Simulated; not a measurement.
# Decaying states in the gap of LiMg3TlO4, part 3 of 3

Aim: relax a made-up compound, LiMg3TlO4, and see how good a tunnel barrier it would be. It is built by putting Tl for K, Mg for Zn in the KLiZn3O4 structure of space group Cm, with the volume rescaled by atomic radii. The parent structure comes from the Materials Project.

PBEsol DFT, plane waves, PAW files (the session's first sound run).

So far, gap on path (eV): step 3 (band edges) 2.71.

The structure was built from a prototype and need not be the compound's stable phase.

### Step 6. Decaying states in the gap, plane (100), k-mesh 4×8×8

Level of this step: PBEsol DFT, plane waves, PAW files; complex bands by layer matching along the plane's normal.

The same for the (100) plane, at (0, 0), (-0.5, 0) and (0.5, 0) (two of them one point), to see how the decay depends on direction.

input.yaml

```yaml
crystal:
  lattice:
    - [7.935683221, 0.0, 0.0]
    - [0.0, 3.466867972, 0.0]
    - [-3.886609464, 1.733433986, 4.11479818]
  atoms:
    - { symbol: Tl, position: [0.0226534093, 0.984332947, 0.031334106] }
    - { symbol: Li, position: [0.1894577291, 0.1827492157, 0.6345015686] }
    - { symbol: Mg, position: [0.8423832406, 0.7978095443, 0.4043809114] }
    - { symbol: Mg, position: [0.5358602966, 0.6385780238, 0.7228439524] }
    - { symbol: Mg, position: [0.4585030669, 0.3746301301, 0.2507397398] }
    - { symbol: O, position: [0.3687135674, 0.2398219589, 0.5203560822] }
    - { symbol: O, position: [0.6203261919, 0.7730381575, 0.453923685] }
    - { symbol: O, position: [0.7818122269, 0.4025358414, 0.1949283172] }
    - { symbol: O, position: [0.1802912712, 0.6065041812, 0.7869916376] }
kpoints:
  mp_grid: { grid: [4, 8, 8] }
scf:
  occupations: { method: fixed }
hamiltonian:
  xc: pbesol
output:
  eigenvalues: true
  transmission:
    leads: [[0, 0]]
    kpoints: [[0.0, 0.0], [-0.5, 0.0], [0.5, 0.0]]
    e_range: [-1.0, 3.71]
    de: 0.12
```

On the command line:

```bash
$ dft run input.yaml --threads 2 --pin off --max-ram 4096MiB --backend cpu --events-out ev --progress --plain --runs-dir out
```

Numbers of over 12 decimals in the logs are rounded to 6 here.

What it wrote:

```text
[...]
Crystal: 9 atoms, lattice volume = 113.206 Å³
Basis set: ecut = 420 eV, 2191 PW (Γ)
Bands: 44, of which v1, the nominal top of the filled ones, is band 35 counted from 1 (34 counted from 0)
Symmetry: 2 space group operations
[...]
k-points: 78 of 256 (time reversal used)
[...]
SCF iter   1: F=—  HF=-19486.891906 eV  |F-HF|=—  |Δ(HF+E_count)|=         —  Δρ=1.36e-2  dr2=1.96e-1  ethr=1.77e-3  ⟨swp⟩=5.0  Hψ=12080  notcnv=0  defer=541
[...]
SCF iter   8: F=-19486.842213 eV  HF=-19486.842213 eV  |F-HF|=8.85e-9  |Δ(HF+E_count)|=   2.10e-7  Δρ=4.76e-6  dr2=2.59e-8  ethr=1.43e-10  ⟨swp⟩=9.7  Hψ=15308  notcnv=0
SCF 1 converged in 8 iterations: F = -19486.842213 eV  dr2 = 2.59e-8
[...]
transmission: 6 of 18 steps passed
transmission: 12 of 18 steps passed
transmission: 18 of 18 steps passed
SCF converged after 8 iterations
Free energy (F): -19486.842213 eV
[...]
Internal energy: -19486.842213 eV  (E = F + TS)
E sigma→0 (E₀):  -19486.842213 eV
Fermi energy:    6.285415 eV
[...]
--- Band table (eV; the first three rows and the last of 78) ---
  k-point 0: bands = [... 31 lower, 5.3400, 5.4040, 5.4901, 5.6132, 10.3071, 10.6794, 11.4589, 14.8647, ... 5 higher]
  k-point 1: bands = [... 31 lower, 5.3803, 5.4207, 5.5779, 5.7300, 10.2122, 10.2689, 11.9449, 14.4243, ... 5 higher]
  k-point 2: bands = [... 31 lower, 5.2907, 5.4479, 5.5684, 5.9784, 9.8477, 10.0534, 12.2631, 14.1989, ... 5 higher]
  k-point 77: bands = [... 31 lower, 5.1146, 5.4090, 5.5249, 5.8179, 9.5116, 10.8858, 11.1983, 13.1832, ... 5 higher]
--- Transmission ---
  basis      : 241 plane waves across, 6 finite elements along
  points     : 3, as listed
[...]
crystal 0  : O4Mg3Li1Tl1, at the sites [0, 0], period 4.1148 Å: whole cells are its period
[...]
channels       : 0.000000e0 a spin
[...]
slowest decay  : 0.3380 /Å at (-0.5000, 0.0000)
```

The job ended after 49 s (2 threads of Arm Neoverse V2, shared host; peak memory 0.79 GiB).

This step gave:

| Item | Value |
| --- | --- |
| decay constant at the filling level, zone centre | 0.4211 Å⁻¹ |
| decay constant at the filling level, slowest listed point | 0.338 Å⁻¹ |

K parallel (0, 0); values up to 1.5 1/Å, a degenerate pair printed once or twice; energies at which all values exceed this have no row. The Im kz of the slowest decaying states by energy, zero at the highest filled level on the SCF mesh:

| energy (eV) | decay 1 (Å⁻¹) | decay 2 (Å⁻¹) | decay 3 (Å⁻¹) | decay 4 (Å⁻¹) |
| --- | --- | --- | --- | --- |
| -1.00 | 0.0180 | 0.0426 | 0.338 | 0.518 |
| -0.76 | 0.102 | 0.134 | 0.404 | 0.512 |
| -0.64 | 0.211 | 0.307 | 0.491 | 0.531 |
| -0.40 | 0.363 | 0.523 | 0.625 | 0.656 |
| -0.28 | 0.355 | 0.582 | 0.655 | 0.698 |
| -0.04 | 0.368 | 0.643 | 0.730 | 0.762 |
| 0.08 | 0.180 | 0.383 | 0.658 | 0.767 |
| 0.32 | 0.289 | 0.408 | 0.675 | 0.831 |
| 0.44 | 0.320 | 0.419 | 0.679 | 0.849 |
| 0.68 | 0.363 | 0.435 | 0.682 | 0.880 |
| 0.92 | 0.392 | 0.445 | 0.681 | 0.905 |
| 1.04 | 0.402 | 0.449 | 0.679 | 0.916 |
| 1.28 | 0.417 | 0.452 | 0.674 | 0.936 |
| 1.40 | 0.421 | 0.452 | 0.671 | 0.944 |
| 1.64 | 0.426 | 0.448 | 0.664 | 0.959 |
| 1.76 | 0.426 | 0.445 | 0.660 | 0.966 |
| 2.00 | 0.421 | 0.435 | 0.652 | 0.977 |
| 2.24 | 0.411 | 0.420 | 0.641 | 0.987 |
| 2.36 | 0.404 | 0.410 | 0.636 | 0.991 |
| 2.60 | 0.382 | 0.386 | 0.624 | 0.993 |
| 2.72 | 0.367 | 0.370 | 0.617 | 0.974 |
| 2.96 | 0.325 | 0.331 | 0.603 | 0.938 |
| 3.08 | 0.295 | 0.304 | 0.595 | 0.920 |
| 3.32 | 0.187 | 0.222 | 0.579 | 0.887 |
| 3.44 | 0.124 | 0.571 | 0.871 | 1.00 |
| 3.68 | 0.284 | 0.556 | 0.838 | 0.998 |

K parallel (-0.5, 0); values up to 1.5 1/Å, a degenerate pair printed once or twice; energies at which all values exceed this have no row. Table of Im kz of the slowest decaying states by energy, zero at the highest filled level on the SCF mesh:

| energy (eV) | decay 1 (Å⁻¹) | decay 2 (Å⁻¹) | decay 3 (Å⁻¹) | decay 4 (Å⁻¹) |
| --- | --- | --- | --- | --- |
| -1.00 | 0.0308 | 0.0883 | 0.246 | 0.412 |
| -0.64 | 0.162 | 0.281 | 0.504 | 0.664 |
| -0.28 | 0.288 | 0.296 | 0.670 | 0.793 |
| -0.04 | 0.346 | 0.733 | 0.844 | 0.878 |
| 0.32 | 0.271 | 0.334 | 0.802 | 0.808 |
| 0.68 | 0.318 | 0.377 | 0.803 | 0.851 |
| 1.04 | 0.337 | 0.399 | 0.810 | 0.841 |
| 1.40 | 0.338 | 0.409 | 0.812 | 0.813 |
| 1.64 | 0.330 | 0.409 | 0.796 | 0.813 |
| 2.00 | 0.305 | 0.322 | 0.479 | 0.773 |
| 2.36 | 0.223 | 0.255 | 0.528 | 0.750 |
| 2.72 | 0.153 | 0.559 | 0.725 | 0.794 |
| 2.96 | 0.574 | 0.706 | 0.787 | 0.983 |
| 3.32 | 0.592 | 0.674 | 0.775 | 0.981 |
| 3.68 | 0.0909 | 0.605 | 0.634 | 0.762 |

K parallel (0.5, 0); values up to 1.5 1/Å, a degenerate pair printed once or twice; energies at which all values exceed this have no row. Im kz of the slowest decaying states against energy, zero at the highest filled level on the SCF mesh:

| energy (eV) | decay 1 (Å⁻¹) | decay 2 (Å⁻¹) | decay 3 (Å⁻¹) | decay 4 (Å⁻¹) |
| --- | --- | --- | --- | --- |
| -1.00 | 0.0308 | 0.0883 | 0.246 | 0.412 |
| -0.64 | 0.162 | 0.281 | 0.504 | 0.664 |
| -0.28 | 0.288 | 0.296 | 0.670 | 0.793 |
| -0.04 | 0.346 | 0.733 | 0.844 | 0.878 |
| 0.32 | 0.271 | 0.334 | 0.802 | 0.808 |
| 0.68 | 0.318 | 0.377 | 0.803 | 0.851 |
| 1.04 | 0.337 | 0.399 | 0.810 | 0.841 |
| 1.40 | 0.338 | 0.409 | 0.812 | 0.813 |
| 1.64 | 0.330 | 0.409 | 0.796 | 0.813 |
| 2.00 | 0.305 | 0.322 | 0.479 | 0.773 |
| 2.36 | 0.223 | 0.255 | 0.528 | 0.750 |
| 2.72 | 0.153 | 0.559 | 0.725 | 0.794 |
| 2.96 | 0.574 | 0.706 | 0.787 | 0.983 |
| 3.32 | 0.592 | 0.674 | 0.775 | 0.981 |
| 3.68 | 0.0909 | 0.605 | 0.634 | 0.762 |

At the listed wavevectors the last open channel is at -0.04 eV and the next at +2.72 eV on the grid. At +1.40 eV, the grid energy nearest the filling level (the middle of the gap on the SCF mesh), the slowest state at the listed wavevectors decays with κ = 0.338 Å⁻¹, its amplitude falling by e over 3.0 Å; the first such run, plane (001), gave 0.296 Å⁻¹.

### Step 7. Band edges at another level, cutoff 1142.88 eV

This step: PBEsol DFT, plane waves, norm-conserving files.

The edges again with norm-conserving files, at the same atoms. Against that run the cutoff is 1143 eV against 420.

input.yaml

```yaml
crystal:
  lattice:
    - [5.6596920732, -1.7334339859, 0.0719918488]
    - [5.6596920732, 1.7334339859, 0.0719918488]
    - [-5.5220678231, 0.0, 5.6992837397]
  atoms:
    - { symbol: Tl, position: [0.015667053, 0.015667053, 0.0226534093] }
    - { symbol: Li, position: [0.8172507843, 0.8172507843, 0.1894577291] }
    - { symbol: Mg, position: [0.2021904557, 0.2021904557, 0.8423832406] }
    - { symbol: Mg, position: [0.3614219762, 0.3614219762, 0.5358602966] }
    - { symbol: Mg, position: [0.6253698699, 0.6253698699, 0.4585030669] }
    - { symbol: O, position: [0.7601780411, 0.7601780411, 0.3687135674] }
    - { symbol: O, position: [0.2269618425, 0.2269618425, 0.6203261919] }
    - { symbol: O, position: [0.5974641586, 0.5974641586, 0.7818122269] }
    - { symbol: O, position: [0.3934958188, 0.3934958188, 0.1802912712] }
kpoints:
  mp_grid: { grid: [8, 8, 4] }
  band_path: { path: [VBM, CBM], npoints: 30 }
scf:
  occupations: { method: fixed }
hamiltonian:
  xc: pbesol
  pseudopotentials: { kind: nc }
output:
  eigenvalues: true
```

What it wrote:

```text
[...]
Crystal: 9 atoms, lattice volume = 113.206 Å³
Basis set: ecut = 1142.878222 eV, 9971 PW (Γ), FFT grids on a1−a2, a2, a1+a3
Bands: 44, of which v1, the nominal top of the filled ones, is band 35 counted from 1 (34 counted from 0)
Symmetry: 2 space group operations
[...]
k-points: 78 of 256 (time reversal used)
[...]
SCF iter   1: F=—  HF=-8493.388084 eV  |F-HF|=—  |Δ(HF+E_count)|=         —  Δρ=7.44e-2  dr2=3.75e0  ethr=3.10e-3  ⟨swp⟩=5.0  Hψ=11492  notcnv=0  defer=527
[...]
SCF iter  10: F=-8491.790524 eV  HF=-8491.790524 eV  |F-HF|=3.30e-8  |Δ(HF+E_count)|=   2.57e-7  Δρ=7.01e-6  dr2=7.58e-8  ethr=1.43e-10  ⟨swp⟩=12.3  Hψ=14966  notcnv=0
SCF 1 converged in 10 iterations: F = -8491.790524 eV  dr2 = 7.58e-8
[...]
SCF converged after 10 iterations
Free energy (F): -8491.790524 eV
[...]
Internal energy: -8491.790524 eV  (E = F + TS)
E sigma→0 (E₀):  -8491.790524 eV
Fermi energy:    6.329183 eV
[...]
--- Band table (eV; the first three rows and the last of 78) ---
  k-point 0: bands = [... 31 lower, 5.3896, 5.4566, 5.5380, 5.6643, 10.3530, 10.7255, 11.5101, 14.9240, ... 5 higher]
  k-point 1: bands = [... 31 lower, 5.1942, 5.4642, 5.5935, 6.0708, 9.6741, 10.5327, 12.2941, 14.5109, ... 5 higher]
  k-point 2: bands = [... 31 lower, 5.2246, 5.4435, 5.4667, 6.3292, 9.0551, 10.5230, 13.0738, 13.6810, ... 5 higher]
  k-point 77: bands = [... 31 lower, 5.2079, 5.4661, 5.4993, 6.3242, 9.2115, 10.9439, 12.8667, 13.6093, ... 5 higher]
```

The job ended after 3.7 min (2 threads; peak memory 1.2 GiB).

Numbers from this step:

```
free energy        : -8491.7905 eV
Fermi energy       : 6.329 eV
gap on the k-mesh  : 2.726 eV
gap on path        : 2.725 eV, by band count; negative where bands overlap
direct gap on path : 2.726 eV
```

The electronic bands at the labelled points (eV, zero at the Fermi level (highest filled level under fixed occupations); v1 is the highest filled band, c1 the lowest empty one):

| point | v4 | v3 | v2 | v1 | c1 | c2 | c3 | c4 |
| --- | --- | --- | --- | --- | --- | --- | --- | --- |
| VBM | -1.11 | -0.86 | -0.82 | 0.00 | 2.81 | 4.14 | 6.67 | 7.40 |
| halfway | -0.90 | -0.87 | -0.79 | -0.65 | 4.02 | 4.34 | 5.25 | 8.53 |
| CBM | -1.10 | -0.89 | -0.86 | 0.00 | 2.73 | 4.19 | 6.74 | 7.35 |

The searched edges give 2.73 eV, as on the mesh.

### Step 8. Complex bands at another level, cutoff 1142.88 eV

This step: PBEsol DFT, plane waves, norm-conserving files; complex bands by layer matching along the plane's normal.

The complex bands at that level, over its own gap, at (0, 0) and (0, -0.0781).

input.yaml

```yaml
crystal:
  lattice:
    - [3.466867972, 0.0, 0.0]
    - [1.733433986, 5.660149926, 0.0]
    - [1.733433986, 0.211018382, 5.769058294]
  atoms:
    - { symbol: Tl, position: [0.984332947, 0.0086806967, 0.0226534093] }
    - { symbol: Li, position: [0.1827492157, 0.4450438395, 0.1894577291] }
    - { symbol: Mg, position: [0.7978095443, 0.5619976708, 0.8423832406] }
    - { symbol: Mg, position: [0.6385780238, 0.1869836558, 0.5358602966] }
    - { symbol: Mg, position: [0.3746301301, 0.7922366729, 0.4585030669] }
    - { symbol: O, position: [0.2398219589, 0.1516425148, 0.3687135674] }
    - { symbol: O, position: [0.7730381575, 0.8335974931, 0.6203261919] }
    - { symbol: O, position: [0.4025358414, 0.4131160903, 0.7818122269] }
    - { symbol: O, position: [0.6065041812, 0.6067003664, 0.1802912712] }
kpoints:
  mp_grid: { grid: [8, 8, 8] }
scf:
  occupations: { method: fixed }
hamiltonian:
  xc: pbesol
  pseudopotentials: { kind: nc }
output:
  eigenvalues: true
  transmission:
    leads: [[0, 0]]
    kpoints: [[0.0, 0.0], [0.0, -0.0781]]
    e_range: [-1.0, 3.73]
    de: 0.12
```

What it wrote:

```text
[...]
Crystal: 9 atoms, lattice volume = 113.206 Å³
Basis set: ecut = 1142.878222 eV, 9971 PW (Γ)
Bands: 44, of which v1, the nominal top of the filled ones, is band 35 counted from 1 (34 counted from 0)
Symmetry: 2 space group operations
[...]
k-points: 150 of 512 (time reversal used)
[...]
SCF iter   1: F=—  HF=-8493.388186 eV  |F-HF|=—  |Δ(HF+E_count)|=         —  Δρ=7.44e-2  dr2=3.75e0  ethr=3.10e-3  ⟨swp⟩=5.0  Hψ=22291  notcnv=0  defer=1015
[...]
SCF iter  10: F=-8491.790635 eV  HF=-8491.790635 eV  |F-HF|=3.30e-8  |Δ(HF+E_count)|=   2.56e-7  Δρ=6.99e-6  dr2=7.57e-8  ethr=1.43e-10  ⟨swp⟩=12.2  Hψ=28813  notcnv=0
SCF 1 converged in 10 iterations: F = -8491.790635 eV  dr2 = 7.57e-8
transmission: 12 of 24 steps passed
transmission: 24 of 24 steps passed
SCF converged after 10 iterations
Free energy (F): -8491.790635 eV
[...]
Internal energy: -8491.790635 eV  (E = F + TS)
E sigma→0 (E₀):  -8491.790635 eV
Fermi energy:    6.329184 eV
[...]
--- Band table (eV; the first three rows and the last of 150) ---
  k-point 0: bands = [... 31 lower, 5.3896, 5.4566, 5.5380, 5.6643, 10.3530, 10.7255, 11.5101, 14.9240, ... 5 higher]
  k-point 1: bands = [... 31 lower, 5.3368, 5.4592, 5.5852, 5.8201, 10.1653, 10.5834, 11.8085, 14.8385, ... 5 higher]
  k-point 2: bands = [... 31 lower, 5.1942, 5.4642, 5.5935, 6.0708, 9.6741, 10.5327, 12.2941, 14.5109, ... 5 higher]
  k-point 149: bands = [... 31 lower, 5.1610, 5.4595, 5.5742, 5.8596, 9.5615, 10.9347, 11.2468, 13.2433, ... 5 higher]
--- Transmission ---
  basis      : 475 plane waves across, 12 finite elements along
  points     : 2, as listed
[...]
channels       : 0.000000e0 a spin
[...]
slowest decay  : 0.2981 /Å at (0.0000, 0.0000)
```

Run time: 4.5 min. Hardware: 2 threads; peak memory 2.5 GiB.

This step gave:

```yaml
free_energy: -8491.7906 eV
level_to_which_the_leads_are_filled: 1.363 eV from the Fermi level
decay_constant_at_the_filling_level_zone_centre: 0.2981 Å⁻¹
decay_constant_at_the_filling_level_slowest_listed_point: 0.2981 Å⁻¹
```

K parallel (0, 0); values up to 1.5 1/Å, a degenerate pair printed once or twice; energies at which all values exceed this have no row. Table of Im kz of the slowest decaying states by energy, zero at the highest filled level on the SCF mesh:

| energy (eV) | decay 1 (Å⁻¹) | decay 2 (Å⁻¹) | decay 3 (Å⁻¹) | decay 4 (Å⁻¹) |
| --- | --- | --- | --- | --- |
| -1.00 | 0.0634 | 0.102 | 0.250 | 0.483 |
| -0.76 | 0.0946 | 0.457 | 0.924 | 1.41 |
| -0.52 | 0.305 | 0.625 | 0.878 | 1.43 |
| -0.28 | 0.432 | 0.718 | 0.836 | 1.44 |
| -0.04 | 0.519 | 0.785 | 0.802 | 1.43 |
| 0.20 | 0.212 | 0.491 | 0.628 | 0.801 |
| 0.44 | 0.284 | 0.482 | 0.679 | 0.817 |
| 0.68 | 0.311 | 0.511 | 0.690 | 0.834 |
| 0.92 | 0.316 | 0.556 | 0.682 | 0.848 |
| 1.16 | 0.310 | 0.635 | 0.861 | 0.976 |
| 1.40 | 0.298 | 0.646 | 0.872 | 1.00 |
| 1.52 | 0.290 | 0.651 | 0.877 | 1.01 |
| 1.76 | 0.269 | 0.658 | 0.887 | 1.04 |
| 2.00 | 0.242 | 0.661 | 0.896 | 1.06 |
| 2.24 | 0.205 | 0.662 | 0.830 | 0.979 |
| 2.48 | 0.151 | 0.659 | 0.798 | 1.03 |
| 2.72 | 0.0241 | 0.654 | 0.771 | 1.07 |
| 2.96 | 0.645 | 0.744 | 1.11 | 1.12 |
| 3.20 | 0.633 | 0.715 | 1.09 | 1.15 |
| 3.44 | 0.615 | 0.681 | 1.06 | 1.18 |
| 3.68 | 0.591 | 0.638 | 1.03 | 1.20 |

K parallel (0, -0.0781); values up to 1.5 1/Å, a degenerate pair printed once or twice; energies at which all values exceed this have no row. Table of Im kz of the slowest decaying states by energy, zero at the highest filled level on the SCF mesh:

| energy (eV) | decay 1 (Å⁻¹) | decay 2 (Å⁻¹) | decay 3 (Å⁻¹) | decay 4 (Å⁻¹) |
| --- | --- | --- | --- | --- |
| -1.00 | 0.110 | 0.116 | 0.254 | 0.491 |
| -0.76 | 0.116 | 0.449 | 0.468 | 0.852 |
| -0.52 | 0.299 | 0.313 | 0.617 | 0.639 |
| -0.28 | 0.390 | 0.471 | 0.703 | 0.741 |
| -0.04 | 0.449 | 0.565 | 0.765 | 0.767 |
| 0.20 | 0.198 | 0.483 | 0.628 | 0.794 |
| 0.44 | 0.264 | 0.507 | 0.672 | 0.816 |
| 0.68 | 0.295 | 0.533 | 0.692 | 0.824 |
| 0.92 | 0.308 | 0.561 | 0.700 | 0.836 |
| 1.16 | 0.308 | 0.585 | 0.705 | 0.851 |
| 1.40 | 0.299 | 0.604 | 0.709 | 0.854 |
| 1.52 | 0.293 | 0.611 | 0.712 | 0.852 |
| 1.76 | 0.274 | 0.621 | 0.716 | 0.840 |
| 2.00 | 0.248 | 0.627 | 0.720 | 0.811 |
| 2.24 | 0.214 | 0.629 | 0.722 | 0.779 |
| 2.48 | 0.163 | 0.628 | 0.723 | 0.749 |
| 2.72 | 0.0688 | 0.624 | 0.719 | 0.721 |
| 2.96 | 0.618 | 0.685 | 0.719 | 1.06 |
| 3.20 | 0.608 | 0.642 | 0.715 | 1.07 |
| 3.44 | 0.582 | 0.597 | 0.717 | 1.05 |
| 3.68 | 0.488 | 0.581 | 0.727 | 1.03 |

At the listed wavevectors the last open channel is at -0.04 eV and the next at +2.84 eV on the grid. At +1.40 eV, the grid energy nearest the filling level (the middle of the gap on the SCF mesh), the slowest state at the listed wavevectors decays with κ = 0.298 Å⁻¹, its amplitude falling by e over 3.4 Å; the first such run, plane (001), gave 0.296 Å⁻¹ over as many of its listed wavevectors.

### Step 9. Summary of results

| Quantity | Value |
| --- | --- |
| band gap | 2.71 eV |
| least decay constant at mid-gap, normal to (001) | 0.296 Å⁻¹ |
| least decay constant at mid-gap, normal to (100) | 0.338 Å⁻¹ |
| least decay constant on a mesh, normal to (001) | 0.298 Å⁻¹ |
| least decay constant, norm-conserving files | 0.298 Å⁻¹ |

With PBEsol, the slowest decay at the wavevectors tried is κ = 0.296 Å⁻¹, normal to (001). Through such a film the transmission near mid-gap falls as exp(−2κd), a factor of ten every 3.9 Å. The directions tried decay at nearly the same rate. A free electron under a barrier of half the gap would need a mass of 0.25 mₑ to decay at this rate. With norm-conserving files the gap goes from 2.71 to 2.73 eV and the decay constant, over the first 2 listed wavevectors, from 0.296 to 0.298 Å⁻¹. The compound is made up by substitution; its stability against other phases and against distortions of the cell's symmetry was not tested. A semilocal functional narrows gaps, while spin-orbit coupling, left out here, narrows them in compounds of heavy elements, so the error in κ can go either way.

[Logs are printed without paths, hosts, clocks, repeated set-up lines and the standing remarks that a program may print on its own settings, such as how far it seeks lower states.]

[Hosts, paths, dates, database ids (printed as entryN), source tags and the programs' standing remarks are cut or masked in the printed files.]

[New means built here by substitution; the compound itself may be known and measured.]
